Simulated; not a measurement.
# LiF (001) on Al(100): work function and capacitance, part 2 of 6

How does LiF (001) on Al(100) act as a gate dielectric or work-function layer?

Plane-wave DFT, PBEsol, built-in PAW.

So far, work function, upper face (eV): step 2 (the bare metal) 4.35.

## (3) Film on the metal, relaxed, 6 atoms, units 1

System of this step: 1 unit of LiF (001) on Al(100). The cell holds 6 atoms: 4 Al, 1 Li and 1 F. Cell: a = 2.850 Å, b = 2.850 Å, c = 26.714 Å, α = 90.0°, β = 90.0°, γ = 90.0°. Regions: metal, 4 atoms (4 Al); film, 2 atoms (1 Li and 1 F). Vacuum lies along c.

The structure is relaxed first, because levels and dipoles at a surface follow the positions of the outer atoms.

input.yaml reads:

```yaml
crystal:
  lattice:
    - [2.84964033, 0.0, 0.0]
    - [0.0, 2.84964033, 0.0]
    - [0.0, 0.0, 26.7136071575]
  atoms:
    - { symbol: Al, position: [0.5, 0.5, 0.3369069533] }
    - { symbol: Al, position: [0.0, 0.0, 0.4130118278] }
    - { symbol: Al, position: [0.5, 0.5, 0.4891167023] }
    - { symbol: Al, position: [0.0, 0.0, 0.5652215767] }
    - { symbol: Li, position: [0.0, 0.0, 0.6630930467] }
    - { symbol: F, position: [0.5, 0.5, 0.6630930467] }
kpoints:
  mp_grid: { grid: [12, 12, 1] }
hamiltonian:
  xc: pbesol
scf:
  occupations: { method: fermi_dirac, width: 0.1 }
  convergence: { dr2_threshold: 1.0e-09 }
efield:
  axis: 3
  dipole_correction: true
  ramp_position: 0.97
  ramp_width: 0.06
relax:
  f_tol: 0.005
  max_steps: 90
  constraints: [{ sites: [0, 1] }]
output:
  write_potential: true
  write_density: true
  volumetric_format: npy
```

Launch:

```
> dft run input.yaml --threads 4 --pin off --max-ram 6144MiB --backend cpu --events-out ev --progress --plain --runs-dir out
```

Numbers of over 12 decimals in the logs are rounded to 6 here.

The program printed:

```text
[...]
Crystal: 6 atoms, lattice volume = 216.927 Å³
Basis set: ecut = 420 eV, 4269 PW (Γ), exchange–correlation on 40×40×360 points (8 copies of the dense FFT grid, shifted against one another)
Bands: 17, of which v1, the nominal top of the filled ones, is band 11 counted from 1 (10 counted from 0)
Symmetry: 8 space group operations
[...]
k-points: 28 of 144
[...]
SCF iter   1: F=—  HF=-3103.034097 eV  |F-HF|=—  |Δ(HF+E_count)|=         —  Δρ=3.55e-3  dr2=1.10e-1  ethr=1.77e-3  p=0.029 e·Å  D=2.42e-2 V/Å  ΔV_dip=-0.65 eV  dr2_dipole=1.92e-2  V_vac-E_F(+/−)=3.63/4.27 eV  ⟨swp⟩=7.9  Hψ=3356  notcnv=0
[...]
SCF iter   9: F=-3103.026347 eV  HF=-3103.026347 eV  |F-HF|=1.00e-10  |Δ(HF+E_count)|=   7.04e-9  Δρ=1.37e-7  dr2=7.96e-11  ethr=4.55e-12  p=0.040 e·Å  D=3.33e-2 V/Å  ΔV_dip=-0.89 eV  dr2_dipole=7.70e-15  V_vac-E_F(+/−)=3.46/4.35 eV  ⟨swp⟩=7.9  Hψ=2575  notcnv=0
SCF 1 converged in 9 iterations: F = -3103.026347 eV  dr2 = 7.96e-11
[...]
relax step   1: F+E_penalty+E_count = -3103.02634731 eV  Δ(F+E_penalty+E_count) = +0.000e0 eV  max|allowed force component| = 8.446e-1 eV/Å  Δτ_max = 0.0000 Å  (9 SCF iters, accepted)
[...]
SCF iter   9: F=-3103.189740 eV  HF=-3103.189740 eV  |F-HF|=4.14e-11  |Δ(HF+E_count)|=   4.24e-9  Δρ=2.59e-7  dr2=2.71e-10  ethr=4.55e-12  p=0.004 e·Å  D=3.21e-3 V/Å  ΔV_dip=-0.09 eV  dr2_dipole=4.05e-11  V_vac-E_F(+/−)=4.27/4.35 eV  ⟨swp⟩=8.3  Hψ=2683  notcnv=0
SCF 2 converged in 9 iterations: F = -3103.189740 eV  dr2 = 2.71e-10
relax step   2: F+E_penalty+E_count = -3103.18974042 eV  Δ(F+E_penalty+E_count) = -1.634e-1 eV  max|allowed force component| = 2.834e-1 eV/Å  Δτ_max = 0.1901 Å  (9 SCF iters, accepted)
[...]
SCF iter   9: F=-3103.231854 eV  HF=-3103.231854 eV  |F-HF|=4.87e-11  |Δ(HF+E_count)|=   1.01e-8  Δρ=1.17e-7  dr2=8.64e-11  ethr=4.55e-12  p=0.007 e·Å  D=6.21e-3 V/Å  ΔV_dip=-0.17 eV  dr2_dipole=2.48e-11  V_vac-E_F(+/−)=4.18/4.35 eV  ⟨swp⟩=8.7  Hψ=2747  notcnv=0
SCF 3 converged in 9 iterations: F = -3103.231854 eV  dr2 = 8.64e-11
relax step   3: F+E_penalty+E_count = -3103.23185425 eV  Δ(F+E_penalty+E_count) = -4.211e-2 eV  max|allowed force component| = 1.208e-1 eV/Å  Δτ_max = 0.1944 Å  (9 SCF iters, accepted)
[...]
relax step   4: F+E_penalty+E_count = -3103.25711005 eV  Δ(F+E_penalty+E_count) = -2.526e-2 eV  max|allowed force component| = 6.594e-2 eV/Å  Δτ_max = 0.1959 Å  (9 SCF iters, accepted)
[...]
relax step   5: F+E_penalty+E_count = -3103.26990934 eV  Δ(F+E_penalty+E_count) = -1.280e-2 eV  max|allowed force component| = 4.011e-2 eV/Å  Δτ_max = 0.1925 Å  (9 SCF iters, accepted)
[...]
relax step   6: F+E_penalty+E_count = -3103.27455193 eV  Δ(F+E_penalty+E_count) = -4.643e-3 eV  max|allowed force component| = 1.980e-2 eV/Å  Δτ_max = 0.1720 Å  (9 SCF iters, accepted)
[...]
relax step   7: F+E_penalty+E_count = -3103.27535584 eV  Δ(F+E_penalty+E_count) = -8.039e-4 eV  max|allowed force component| = 8.659e-3 eV/Å  Δτ_max = 0.0810 Å  (8 SCF iters, accepted)
[...]
relax step   8: F+E_penalty+E_count = -3103.27554175 eV  Δ(F+E_penalty+E_count) = -1.859e-4 eV  max|allowed force component| = 3.060e-3 eV/Å  Δτ_max = 0.0431 Å  (8 SCF iters, accepted)
SCF iter   1: F=—  HF=-3103.275888 eV  |F-HF|=—  |Δ(HF+E_count)|=         —  Δρ=4.35e-4  dr2=9.69e-4  ethr=5.15e-5  p=0.002 e·Å  D=1.53e-3 V/Å  ΔV_dip=-0.04 eV  dr2_dipole=2.14e-5  V_vac-E_F(+/−)=4.31/4.35 eV  ⟨swp⟩=2.2  Hψ=1205  notcnv=0  defer=3
[...]
SCF iter   7: F=-3103.275553 eV  HF=-3103.275553 eV  |F-HF|=1.80e-10  |Δ(HF+E_count)|=   4.09e-9  Δρ=4.95e-7  dr2=7.21e-10  ethr=4.55e-12  p=0.002 e·Å  D=1.47e-3 V/Å  ΔV_dip=-0.04 eV  dr2_dipole=7.51e-11  V_vac-E_F(+/−)=4.31/4.35 eV  ⟨swp⟩=8.2  Hψ=2676  notcnv=0
SCF 9 converged in 7 iterations: F = -3103.275553 eV  dr2 = 7.21e-10
relax step   9: F+E_penalty+E_count = -3103.27555273 eV  Δ(F+E_penalty+E_count) = -1.098e-5 eV  max|allowed force component| = 1.719e-3 eV/Å  Δτ_max = 0.0147 Å  (7 SCF iters, accepted)
NSCF: frozen V_eff on 28 k-points
the band table was solved once a step of the walk had ended and its energy, with any forces and stress, was formed, with the checks that follow a solve (3665 applications of the Hamiltonian). They found nothing against the state; the energy, forces and stress were not computed again (output.eigenvalues in the input reference)
[...]
SCF converged after 7 iterations
Free energy (F): -3103.275553 eV
[...]
Internal energy: -3103.216272 eV  (E = F + TS)
E sigma→0 (E₀):  -3103.245912 eV
Entropy (-TS):   -0.059281 eV (-9.880 meV/atom)
Fermi energy:    0.068115 eV
Dipole field:    D = 0.001457 V/Å  (p = 0.001747 e·Å, saw-weighted, corrected)
Work function:   Φ+ = 4.3101 eV   Φ− = 4.3491 eV
[...]
--- Forces (eV/Å), atoms counted from 1 ---
  atom   1  Al     0.00000000     0.00000000     0.01595013
  atom   2  Al     0.00000000     0.00000000    -0.01474595
  atom   3  Al     0.00000000     0.00000000    -0.00171892
  atom   4  Al     0.00000000     0.00000000     0.00043079
  atom   5  Li     0.00000000     0.00000000    -0.00016718
  atom   6  F      0.00000000     0.00000000     0.00025324
  max |Σ_I F_I| component: 2.11e-6 eV/Å
--- Band table (eV; the first three rows and the last of 28) ---
  k-point 0: bands = [... 7 lower, -3.2203, -3.2203, -1.8734, 1.5410, 3.4880, 3.9305, 4.5286, 5.2933, ... 2 higher]
  k-point 1: bands = [... 7 lower, -3.3301, -3.2015, -1.7588, 1.6520, 3.6177, 3.7593, 4.0447, 4.6511, ... 2 higher]
  k-point 2: bands = [... 7 lower, -3.5454, -3.1497, -1.4168, 1.3651, 2.1032, 2.7393, 4.0147, 4.3845, ... 2 higher]
  k-point 27: bands = [... 7 lower, -1.1098, -1.1098, -1.0697, -1.0612, 0.3882, 0.3896, 0.8711, 0.8711, ... 2 higher]
--- Relaxed structure (9 steps of the walk, 9 accepted, 0 SCFs on fresh bases) ---
  F+E_penalty+E_count = -3103.27555273 eV   max|allowed force component| = 1.719e-3 eV/Å
  atoms:
    - { symbol: Al, position: [0.5, 0.5, 0.336907] }
    - { symbol: Al, position: [0.0, 0.0, 0.413012] }
    - { symbol: Al, position: [0.5, 0.5, 0.487785] }
    - { symbol: Al, position: [0, 0.0, 0.563554] }
    - { symbol: Li, position: [0, 0.0, 0.701954] }
    - { symbol: F, position: [0.5, 0.5, 0.702142] }
```

Run time: 16 s. Hardware: 4 threads of Arm Neoverse V2, shared host; peak memory 0.51 GiB; 61 s of CPU time.

The steps of the relaxation:

| step | energy less that of the first step (eV) | largest force component (eV/Å) |
| --- | --- | --- |
| 1 | 0.0000 | 0.8446 |
| 2 | -0.1634 | 0.2834 |
| 3 | -0.2055 | 0.1208 |
| 4 | -0.2308 | 0.0659 |
| 5 | -0.2436 | 0.0401 |
| 6 | -0.2482 | 0.0198 |
| 7 | -0.2490 | 0.0087 |
| 8 | -0.2492 | 0.0031 |
| 9 | -0.2492 | 0.0017 |

The run keeps the 8 symmetry operations that it works with, so distortions that break them were not tested.

The atoms that moved most (Å):

| atom | dx | dy | dz | length |
| --- | --- | --- | --- | --- |
| F6 | 0.000 | 0.000 | 1.043 | 1.043 |
| Li5 | 0.000 | 0.000 | 1.038 | 1.038 |
| Al4 | 0.000 | 0.000 | -0.045 | 0.045 |
| Al3 | 0.000 | 0.000 | -0.036 | 0.036 |

Final coordinates:

```xyz
6
Lattice="2.8496 0.0000 0.0000 0.0000 2.8496 0.0000 0.0000 0.0000 26.7136" Properties=species:S:1:pos:R:3
Al    1.4248    1.4248    9.0000
Al    0.0000    0.0000   11.0330
Al    1.4248    1.4248   13.0305
Al    0.0000    0.0000   15.0546
Li    0.0000    0.0000   18.7517
F     1.4248    1.4248   18.7568
```

Numbers from this step:

```yaml
energy_at_zero_smearing: -3103.2459 eV
work_function_upper_face: 4.310 eV
work_function_lower_face: 4.349 eV
dipole_along_the_normal: 0.001747 e·Å
step_between_the_vacuum_levels: -0.03901 eV
```

Running mean over 2.033 and then 2.015 Å of the planar mean; the ramp of the sawtooth is left out. Electron's electrostatic potential energy less the Fermi level against z:

z (Å), electron's electrostatic potential energy less the Fermi level (eV) and a bar from the least value:
```
      3.5       4.35 ##############################
      4.0       4.35 ##############################
      4.5       4.35 ##############################
      5.0       4.34 ##############################
      5.5       4.30 ##############################
      6.0       4.18 #############################
      6.5       3.80 ############################
      7.0       2.89 #########################
      7.5       1.40 ####################
      8.0      -0.48 ##############
      8.5      -2.28 ########
      9.0      -3.60 ####
      9.5      -4.32 #
     10.0      -4.55 
     10.5      -4.61 
     11.0      -4.65 
     11.5      -4.68 
     12.0      -4.70 
     12.5      -4.69 
     13.0      -4.67 
     13.5      -4.64 
     14.0      -4.59 
     14.5      -4.38 #
     15.0      -3.71 ###
     15.5      -2.45 #######
     16.0      -0.69 #############
     16.5       1.00 ###################
     17.0       1.68 #####################
     17.5       1.19 ####################
     18.0       0.02 ################
     18.5      -1.13 ############
     19.0      -1.13 ############
     19.5       0.12 ################
     20.0       1.69 #####################
     20.5       3.16 ##########################
     21.0       4.03 #############################
     21.5       4.26 ##############################
     22.0       4.30 ##############################
     22.5       4.31 ##############################
     23.0       4.31 ##############################
     23.5       4.31 ##############################
```

The relaxation took 9 steps and lowered the energy by 0.25 eV; the largest force on the free atoms ends at 0.0017 eV/Å.

The work function is now 4.31 eV, -0.04 eV from the bare metal.

## (4) Single point, 6 atoms, units 1, field 0.1 V/Å

A sawtooth potential applies the field, turning back in the middle of the vacuum. With the dipole correction the typed value is the field outside the slab. The induced dipole is small, so the SCF threshold is tight.

input.yaml reads:

```yaml
crystal:
  lattice:
    - [2.84964033, 0.0, 0.0]
    - [0.0, 2.84964033, 0.0]
    - [0.0, 0.0, 26.7136071575]
  atoms:
    - { symbol: Al, position: [0.5, 0.5, 0.3369069533] }
    - { symbol: Al, position: [0.0, 0.0, 0.4130118278] }
    - { symbol: Al, position: [0.5, 0.5, 0.4877848046] }
    - { symbol: Al, position: [0.0, 0.0, 0.563554462] }
    - { symbol: Li, position: [0.0, 0.0, 0.7019538799] }
    - { symbol: F, position: [0.5, 0.5, 0.7021424346] }
kpoints:
  mp_grid: { grid: [12, 12, 1] }
hamiltonian:
  xc: pbesol
scf:
  occupations: { method: fermi_dirac, width: 0.1 }
  convergence: { dr2_threshold: 1.0e-10 }
efield:
  axis: 3
  dipole_correction: true
  ramp_position: 0.97
  ramp_width: 0.06
  amplitude: 0.1
output:
  write_potential: true
  write_density: true
  volumetric_format: npy
```

The program printed:

```text
[...]
Crystal: 6 atoms, lattice volume = 216.927 Å³
Basis set: ecut = 420 eV, 4269 PW (Γ)
Bands: 17, of which v1, the nominal top of the filled ones, is band 11 counted from 1 (10 counted from 0)
Symmetry: 8 space group operations
[...]
k-points: 28 of 144
[...]
SCF iter   1: F=—  HF=-3105.084206 eV  |F-HF|=—  |Δ(HF+E_count)|=         —  Δρ=3.86e-2  dr2=7.13e0  ethr=3.10e-3  p=0.058 e·Å  D=4.86e-2 V/Å  ΔV_dip=-1.30 eV  dr2_dipole=2.15e-1  V_vac-E_F(+/−)=7.07/5.93 eV  ⟨swp⟩=8.4  Hψ=3421  notcnv=0
[...]
SCF iter  15: F=-3103.278186 eV  HF=-3103.278186 eV  |F-HF|=8.64e-12  |Δ(HF+E_count)|=  1.34e-10  Δρ=1.02e-7  dr2=3.59e-11  ethr=1.00e-12  p=0.050 e·Å  D=4.21e-2 V/Å  ΔV_dip=-1.12 eV  dr2_dipole=2.44e-13  V_vac-E_F(+/−)=5.02/3.70 eV  ⟨swp⟩=7.2  Hψ=2140  notcnv=0
[...]
SCF 1 converged in 15 iterations: F = -3103.278186 eV  dr2 = 3.59e-11
[...]
SCF converged after 15 iterations
Free energy (F): -3103.278186 eV
[...]
Internal energy: -3103.218897 eV  (E = F + TS)
E sigma→0 (E₀):  -3103.248541 eV
Entropy (-TS):   -0.059289 eV (-9.882 meV/atom)
Fermi energy:    0.024212 eV
Dipole field:    D = 0.042070 V/Å  (p = 0.050434 e·Å, saw-weighted, corrected)
Work function:   not extracted (applied field tilts the vacuum); planar V_es + V_field profile in the machine report
[...]
--- Band table (eV; the first three rows and the last of 28) ---
  k-point 0: bands = [... 7 lower, -3.1323, -3.1323, -1.9147, 1.4920, 3.4734, 4.0033, 4.3564, 5.3117, ... 2 higher]
  k-point 1: bands = [... 7 lower, -3.2424, -3.1135, -1.8003, 1.6029, 3.5975, 3.7184, 4.1288, 4.4689, ... 2 higher]
  k-point 2: bands = [... 7 lower, -3.5081, -3.0617, -1.4592, 1.3208, 2.0541, 2.6952, 3.9953, 4.4772, ... 2 higher]
  k-point 27: bands = [... 7 lower, -1.1539, -1.1539, -1.1136, -1.1053, 0.3443, 0.3455, 0.8271, 0.8271, ... 2 higher]
```

The job ended after 4.1 s (4 threads; peak memory 0.48 GiB; 15 s of CPU time).

Reading the cycles: dr2 is the Hartree energy of the density residual (eV), the measure of convergence; HF is the Harris–Foulkes estimate of the energy, which meets the free energy F at convergence.

Numbers from this step:

```
energy at zero smearing : -3103.2485 eV
dipole along the normal : 0.05043 e·Å
```

The dipole is 0.0504 e·Å.

## (5) Atoms held, 6 atoms, units 1, field -0.1 V/Å

Changes to input.yaml since step 4:

```diff
@@ -24,3 +24,3 @@
   ramp_width: 0.06
-  amplitude: 0.1
+  amplitude: -0.1
 output:
```

The program printed:

```text
[...]
Crystal: 6 atoms, lattice volume = 216.927 Å³
Basis set: ecut = 420 eV, 4269 PW (Γ)
Bands: 17, of which v1, the nominal top of the filled ones, is band 11 counted from 1 (10 counted from 0)
Symmetry: 8 space group operations
[...]
k-points: 28 of 144
[...]
SCF iter   1: F=—  HF=-3105.079273 eV  |F-HF|=—  |Δ(HF+E_count)|=         —  Δρ=3.85e-2  dr2=7.19e0  ethr=3.10e-3  p=-0.058 e·Å  D=-4.86e-2 V/Å  ΔV_dip=1.30 eV  dr2_dipole=1.82e-1  V_vac-E_F(+/−)=6.03/7.19 eV  ⟨swp⟩=8.3  Hψ=3430  notcnv=0
[...]
SCF iter  15: F=-3103.277832 eV  HF=-3103.277832 eV  |F-HF|=1.18e-11  |Δ(HF+E_count)|=  4.55e-13  Δρ=3.40e-8  dr2=4.76e-12  ethr=1.00e-12  p=-0.047 e·Å  D=-3.91e-2 V/Å  ΔV_dip=1.04 eV  dr2_dipole=1.09e-14  V_vac-E_F(+/−)=3.54/4.95 eV  ⟨swp⟩=6.8  Hψ=1893  notcnv=0
SCF 1 converged in 15 iterations: F = -3103.277832 eV  dr2 = 4.76e-12
[...]
SCF converged after 15 iterations
Free energy (F): -3103.277832 eV
[...]
Internal energy: -3103.218561 eV  (E = F + TS)
E sigma→0 (E₀):  -3103.248197 eV
Entropy (-TS):   -0.059271 eV (-9.878 meV/atom)
Fermi energy:    0.111274 eV
Dipole field:    D = -0.039082 V/Å  (p = -0.046852 e·Å, saw-weighted, corrected)
Work function:   not extracted (applied field tilts the vacuum); planar V_es + V_field profile in the machine report
[...]
--- Band table (eV; the first three rows and the last of 28) ---
  k-point 0: bands = [... 7 lower, -3.3094, -3.3094, -1.8325, 1.5868, 3.3285, 3.9270, 4.4580, 5.2666, ... 2 higher]
  k-point 1: bands = [... 7 lower, -3.4189, -3.2906, -1.7176, 1.6980, 3.4563, 3.8054, 4.0379, 4.5865, ... 2 higher]
  k-point 2: bands = [... 7 lower, -3.5514, -3.2388, -1.3750, 1.4085, 2.1494, 2.7827, 3.8395, 4.3992, ... 2 higher]
  k-point 27: bands = [... 7 lower, -1.0666, -1.0666, -1.0265, -1.0179, 0.4313, 0.4330, 0.9144, 0.9144, ... 2 higher]
```

The job ended after 4 s (4 threads; peak memory 0.48 GiB).

Numbers from this step:

```yaml
energy_at_zero_smearing: -3103.2482 eV
dipole_along_the_normal: -0.04685 e·Å
```

The dipole is -0.0469 e·Å.

## (6) Response with the atoms held, 6 atoms, units 1

This step: plane-wave DFT, PBEsol, built-in PAW; a film on a metal in a field, atoms held.

The two fields give this film's response with the atoms held: the electronic part.

This step gave:

* equivalent conductor thickness p/(ε₀AE): 10.84 Å
* distance between the outer atoms: 9.757 Å
* vacuum-equivalent thickness: 0.5946 Å
* film thickness: 3.702 Å

Local field over the applied field, running mean. From the potentials at -0.1 and 0.1 V/Å; running mean over 2.033 and then 2.015 Å. The local field over applied field by z:

| z (Å) | local field over applied field |
| --- | --- |
| 4.5 | 0.992 |
| 5.0 | 0.980 |
| 5.5 | 0.951 |
| 6.0 | 0.891 |
| 6.5 | 0.785 |
| 7.0 | 0.632 |
| 7.5 | 0.451 |
| 8.0 | 0.273 |
| 8.5 | 0.134 |
| 9.0 | 0.0486 |
| 9.5 | 0.0103 |
| 10.0 | 4.0e-5 |
| 10.5 | 2.6e-4 |
| 11.0 | 0.00138 |
| 11.5 | 0.00111 |
| 12.0 | 6.7e-4 |
| 12.5 | 9.0e-4 |
| 13.0 | 0.00105 |
| 13.5 | -1.4e-5 |
| 14.0 | -2.8e-4 |
| 14.5 | 0.00930 |
| 15.0 | 0.0435 |
| 15.5 | 0.118 |
| 16.0 | 0.233 |
| 16.5 | 0.358 |
| 17.0 | 0.451 |
| 17.5 | 0.490 |
| 18.0 | 0.482 |
| 18.5 | 0.472 |
| 19.0 | 0.503 |
| 19.5 | 0.592 |
| 20.0 | 0.715 |
| 20.5 | 0.833 |
| 21.0 | 0.919 |
| 21.5 | 0.968 |
| 22.0 | 0.989 |
| 22.5 | 0.997 |

The induced electron density oscillates, so the rows of the table below give means over windows of 1 Å about each position, cut where the curve ends. Its maxima inside the range that stand out by 2 % of the span (Å: e/Å³ per V/Å): 7.7: 0.00360, 9.9: 3.9e-4, 11.6: 1.8e-4, 13.2: 2.4e-4, 15.0: 7.0e-4, 18.1: 0.00288, 18.8: 2.2e-4. Its minima: 9.1: -7.2e-4, 10.8: -2.5e-4, 12.5: -1.7e-4, 14.1: -3.8e-4, 16.2: -0.00331, 18.7: -2.3e-4, 19.4: -0.00355.

Electrons, planar mean, per unit field. The induced electron density by z; means over each step:

| z (Å) | induced electron density (e/Å³ per V/Å) |
| --- | --- |
| 5 | 8.2e-5 |
| 6 | 5.4e-4 |
| 7 | 0.00229 |
| 8 | 0.00279 |
| 9 | -3.1e-4 |
| 10 | 2.0e-4 |
| 11 | -1.1e-4 |
| 12 | 9.4e-6 |
| 13 | 9.4e-5 |
| 14 | -1.9e-4 |
| 15 | 3.1e-4 |
| 16 | -0.00257 |
| 17 | -0.00127 |
| 18 | 0.00197 |
| 19 | -0.00127 |
| 20 | -0.00218 |
| 21 | -3.6e-4 |
| 22 | -3.6e-5 |

By hand: between -0.1 and 0.1 V/Å the dipole changes by 0.09729 e·Å, a slope of 0.4864 e·Å²/V. A perfect conductor of thickness t has p = ε₀AEt, so t = 180.95 × 0.4864 / 8.120 = 10.84 Å (e/ε₀ = 180.95 V·Å, A in Å²).

From the metal's top layer to the film's top atom it is 3.7 Å, gap included. Seen from far outside, the potential is that of a bare conductor whose surface lies 0.59 Å under the top atom: the vacuum-equivalent thickness, 0.59 Å.

[end of part 2 of 6]

[Logs are printed without paths, hosts, clocks, repeated set-up lines and the standing remarks that a program may print on its own settings, such as how far it seeks lower states.]

[Hosts, paths, dates, database ids (printed as entryN), source tags and the programs' standing remarks are cut or masked in the printed files.]

[Maps of the electrostatic potential energy from the program leave out the sawtooth potential of an applied field or a dipole correction, so their vacuum need not be flat; planar profiles and work functions include it.]
